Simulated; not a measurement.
# The 1T-ZrSSe bilayer (AA) between two gates, part 2 of 2

Aim: screening and gap of the neutral 1T-ZrSSe bilayer (AA) between oppositely charged gates.

Plane-wave DFT, PBE-D3(BJ), built-in PAW.

So far, gap along the path (eV): step 3 (gated layer, displacement field 0, start network) 0.529; step 4 (displacement field 0.905 V/nm) 0.526; step 5 (displacement field 1.81 V/nm) 0.484; step 6 (displacement field 2.71 V/nm) 0.426; step 7 (displacement field 3.62 V/nm) 0.363.

## Step 8: Gated layer, displacement field -1.81 V/nm

Contents of input.yaml:

```yaml
crystal:
  lattice:
    - [3.6937320077, 0.0, 0.0]
    - [-1.8468660039, 3.1988657535, 0.0]
    - [0.0, 0.0, 48.6603049879]
  atoms:
    - { symbol: Se, position: [0.6666666667, 0.3333333333, 0.4079300367] }
    - { symbol: Zr, position: [0.0, 0.0, 0.4418303312] }
    - { symbol: S, position: [0.3333333333, 0.6666666667, 0.4706602353] }
    - { symbol: Se, position: [0.6666666667, 0.3333333333, 0.5293697804] }
    - { symbol: Zr, position: [0.0, 0.0, 0.5631873919] }
    - { symbol: S, position: [0.3333333333, 0.6666666667, 0.5920699633] }
  periodic: [true, true, false]
  symmetry: { detect: true }
kpoints:
  mp_grid: { grid: [24, 24, 1] }
  band_path:
    path: [[0, 0, 0], [0.5, 0, 0], [0.33333333, 0.33333333, 0], [0, 0, 0]]
    npoints: 16
hamiltonian:
  xc: pbe
  dispersion: d3bj
scf:
  occupations: { method: fermi_dirac, width: 0.02585 }
  convergence: { dr2_threshold: 1.0e-10 }
output:
  forces: true
  eigenvalues: true
  dos: { projected: true, e_range: [-3, 3], de: 0.01 }
  write_potential: true
  write_density: true
  volumetric_format: npy
  elf: true
external_charges:
  - { charge: 0, barrier: 10, axis: 3, height: 32.31, sigma: 0.25 }
  - { charge: 0.011816, axis: 3, height: 33.81, sigma: 0.5 }
  - { charge: 0, barrier: 10, axis: 3, height: 16.35, sigma: 0.25 }
  - { charge: -0.011816, axis: 3, height: 14.85, sigma: 0.5 }
```

Launch:

```sh
$ dft run input.yaml --threads 4 --pin off --max-ram 8192MiB --backend cpu --events-out ev --progress --plain --runs-dir out
```

It took 38 s on 4 threads of Intel Xeon 6975P-C (Granite Rapids), shared host; peak memory 1.8 GiB; 2.5 min of CPU time.

The density of states has structure finer than the step of the table below, so its rows give means over 0.2 eV, whole bins alone (the curve runs from -3 to 2.21 eV). Peaks (eV: height): -2.94: 16.9, -2.77: 11.2, -2.71: 9.48, -2.67: 10.6, -2.47: 8.08, -1.46: 8.83, -1.28: 8.50.

Density of states against energy, zero at the Fermi level of the run, which the smearing sets inside the gap; means over each step:

energy (eV), density of states (states/eV a cell) and a bar:
```
     -2.8        6.5 ##############################
     -2.6        5.5 ##########################
     -2.4        4.9 #######################
     -2.2        3.3 ###############
     -2.0        5.5 #########################
     -1.8        5.6 ##########################
     -1.6        6.3 #############################
     -1.4        6.3 ##############################
     -1.2        5.7 ##########################
     -1.0        2.6 ############
     -0.8        2.6 ############
     -0.6        1.1 #####
     -0.4        0.4 ##
     -0.2        0.1 
      0.0        0.0 
      0.2        0.3 #
      0.4        1.5 #######
      0.6        2.7 ############
      0.8        3.2 ###############
      1.0        4.9 #######################
      1.2        4.9 #######################
      1.4        3.0 ##############
      1.6        2.9 ##############
      1.8        3.1 ##############
      2.0        4.2 ####################
```

The gap, the smaller of path and mesh, is 0.421 eV.

## Step 9: The series together

This step: plane-wave DFT, PBE-D3(BJ), built-in PAW; response to a displacement field between two gates.

The potential behind each gate is read from every run and counted from the uncharged case.

This step gave:

* electrostatic distance between the gates: 8.904 Å
* geometric distance between the gates: 18.96 Å

Electron's potential behind the upper gate less behind the lower, less the value without field. Step of the electron's potential energy between the gates against displacement field D/eps0:

```csv
displacement field D/eps0 (V/nm),step of the electron's potential energy between the gates (eV)
-1.81,-1.61
0.00,0
0.90,0.806
1.81,1.61
2.71,2.42
3.62,3.22
```

The smaller of the gaps on the path and on the k-mesh, counted as 0 under 0.03 eV. The gap by displacement field D/eps0:

```csv
displacement field D/eps0 (V/nm),gap (eV)
-1.81,0.421
0.00,0.529
0.90,0.526
1.81,0.484
2.71,0.426
3.62,0.363
```

By hand: 3.62 V/nm over the 18.96 Å between the sheets would give 6.86 V in vacuum; the run has 3.22 V, as over 8.90 Å.

## Step 10: A changed input: scf.lower_state_search = "standard" and basis.xc_grid = 3

This step: plane-wave DFT, PBE-D3(BJ), built-in PAW.

A run with a changed input: it repeats the earlier run at 0.905 V/nm with scf.lower_state_search to standard and basis.xc_grid to 3.

input.yaml, the sections that differ from step 8:

```yaml
scf:
  occupations: { method: fermi_dirac, width: 0.02585 }
  convergence: { dr2_threshold: 1.0e-10 }
  lower_state_search: standard
output:
  forces: true
  eigenvalues: true
  write_potential: true
  write_density: true
  volumetric_format: npy
external_charges:
  - { charge: 0, barrier: 10, axis: 3, height: 32.31, sigma: 0.25 }
  - { charge: -0.005908, axis: 3, height: 33.81, sigma: 0.5 }
  - { charge: 0, barrier: 10, axis: 3, height: 16.35, sigma: 0.25 }
  - { charge: 0.005908, axis: 3, height: 14.85, sigma: 0.5 }
basis:
  xc_grid: 3
# crystal, kpoints, hamiltonian: as in step 8
```

Wall time 36 s (4 threads); peak memory 1.7 GiB.

Numbers from this step:

| Property | Result |
| --- | --- |
| gap along the path | 0.5262 eV |
| smallest direct gap along the path | 1.183 eV |
| gap, the smaller of path and mesh | 0.5262 eV |
| potential beyond the upper barrier and gate, less the barrier, from the Fermi level | 5.895 eV |

Electronic bands along the path, in eV, zero at the Fermi level of the run, which the smearing sets inside the gap:

```csv
point,band 31,band 32,band 33,band 34,band 35,band 36,band 37,band 38
Γ,-0.36,-0.36,-0.25,-0.25,0.94,0.94,1.00,1.00
halfway,-1.32,-1.28,-1.14,-0.93,0.68,0.76,2.09,2.17
M,-2.12,-1.51,-1.41,-1.23,0.28,0.39,2.61,2.67
halfway,-2.43,-2.17,-1.95,-1.73,0.99,1.18,2.49,2.56
K,-2.40,-2.40,-2.30,-2.11,1.72,1.79,2.12,2.28
halfway,-1.89,-1.87,-1.23,-1.08,1.19,1.31,1.63,1.79
Γ,-0.36,-0.36,-0.25,-0.25,0.94,0.94,1.00,1.00
```

| quantity | this run | earlier run | difference |
| --- | --- | --- | --- |
| gap along the path (eV) | 0.5262 | 0.5262 | 0 |
| smallest direct gap along the path (eV) | 1.183 | 1.183 | 0 |
| potential beyond the upper barrier and gate, less the barrier, from the Fermi level (eV) | 5.895 | 5.895 | 0 |

Nothing in the table moves by 0.01 in its unit.

## Step 11: What came out

| Property | Result |
| --- | --- |
| gap with uncharged gates | 0.529 eV |
| electrostatic distance between the gates | 8.90 Å |
| geometric distance between the gates | 19.0 Å |
| gap at 3.62 V/nm | 0.363 eV |

What this shows: The gap goes from 0.53 to 0.36 eV at 3.6 V/nm. The layers screen the field: the voltage is that of a vacuum gap 10.1 Å narrower than the real distance. The gates are charged sheets behind model barriers, not atoms. Gaps are the smaller of those on the path and on the mesh; band edges between these points would make them smaller still. Spin-orbit coupling is left out.

[Logs are printed without paths, hosts, clocks, repeated set-up lines and the standing remarks that a program may print on its own settings, such as how far it seeks lower states.]

[Hosts, paths, dates, database ids (printed as entryN), source tags and the programs' standing remarks are cut or masked in the printed files.]

[Maps of the electrostatic potential energy from the program leave out the sawtooth potential of an applied field or a dipole correction, so their vacuum need not be flat; planar profiles and work functions include it.]
